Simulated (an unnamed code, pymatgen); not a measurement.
**An unknown phase: cell and symmetry from its lines**

A single-phase powder gives the lines below with X-rays of λ = 0.3542 Å. It contains Cd and Cu.

Calculated pattern (pymatgen): kinematic powder X-ray diffraction, neutral independent atoms without anomalous dispersion, Lorentz-polarisation factor of an unpolarised beam without monochromator, no thermal factor. Listed are all lines between 1° and 19°.

| 2θ (°) | I |
| --- | --- |
| 4.763 | 3.5 |
| 6.739 | 3.0 |
| 8.255 | 100.0 |
| 9.535 | 50.8 |
| 10.664 | 1.8 |
| 11.685 | 1.4 |
| 13.500 | 36.6 |
| 14.324 | 1.0 |
| 15.103 | 0.7 |
| 15.845 | 44.1 |
| 16.554 | 12.8 |
| 17.235 | 0.5 |
| 17.891 | 0.9 |

Q: What are the crystal system, the lattice parameters and the possible space groups?

Take 1/d² = (2 sin θ/λ)² for each line. The values are whole multiples N of one number, 0.055063 Å⁻², so the metric is cubic with N = h² + k² + l².

| 2θ (°) | 1/d² (Å⁻²) | N | hkl | a = d√N (Å) |
| --- | --- | --- | --- | --- |
| 4.763 | 0.05505 | 1 | 100 | 4.2620 |
| 6.739 | 0.11014 | 2 | 110 | 4.2613 |
| 8.255 | 0.16517 | 3 | 111 | 4.2618 |
| 9.535 | 0.22024 | 4 | 200 | 4.2617 |
| 10.664 | 0.27532 | 5 | 210 | 4.2615 |
| 11.685 | 0.33038 | 6 | 211 | 4.2616 |
| 13.500 | 0.44047 | 8 | 220 | 4.2617 |
| 14.324 | 0.49559 | 9 | 221, 300 | 4.2615 |
| 15.103 | 0.55064 | 10 | 310 | 4.2615 |
| 15.845 | 0.60572 | 11 | 311 | 4.2615 |
| 16.554 | 0.66075 | 12 | 222 | 4.2616 |
| 17.235 | 0.71582 | 13 | 320 | 4.2616 |
| 17.891 | 0.77089 | 14 | 321 | 4.2615 |

Cell: a = 4.262 Å; volume 77.4 Å³.

In the true structure no condition holds for general hkl: the lattice is primitive. The space group sets no further condition on zones or rows. Absences alone leave P23, Pm-3, P432, P-43m and Pm-3m; intensities must choose among them.

The lines alone don't give the cell's content. In the model, 1 formula unit of Cd3Cu fills the cell, 19.3 Å³ a site, density 8.60 g/cm³.

The pattern was computed from this structure, Cd₃Cu, Pm-3m (no. 221):

| site | atom | x | y | z |
| --- | --- | --- | --- | --- |
| 3c | Cd | 1/2 | 1/2 | 0 |
| 1a | Cu | 0 | 0 | 0 |

A made-up structure: cell and coordinates come from a PBE relaxation of a made-up starting structure.

What the underlying runs cost (Cd3Cu), all on 4 threads of Arm Neoverse V2, shared host:

| program | run | level | atoms | k-mesh | cutoff | wall time |
| --- | --- | --- | --- | --- | --- | --- |
| pymatgen | X-ray powder pattern | – | – | – | – | 1.2 s |
| unnamed code | cell relaxation | PBE, spin-polarised | 4 | 6×6×6 | 420 eV | 7.1 s |

[A formula made up here can match a known compound.]
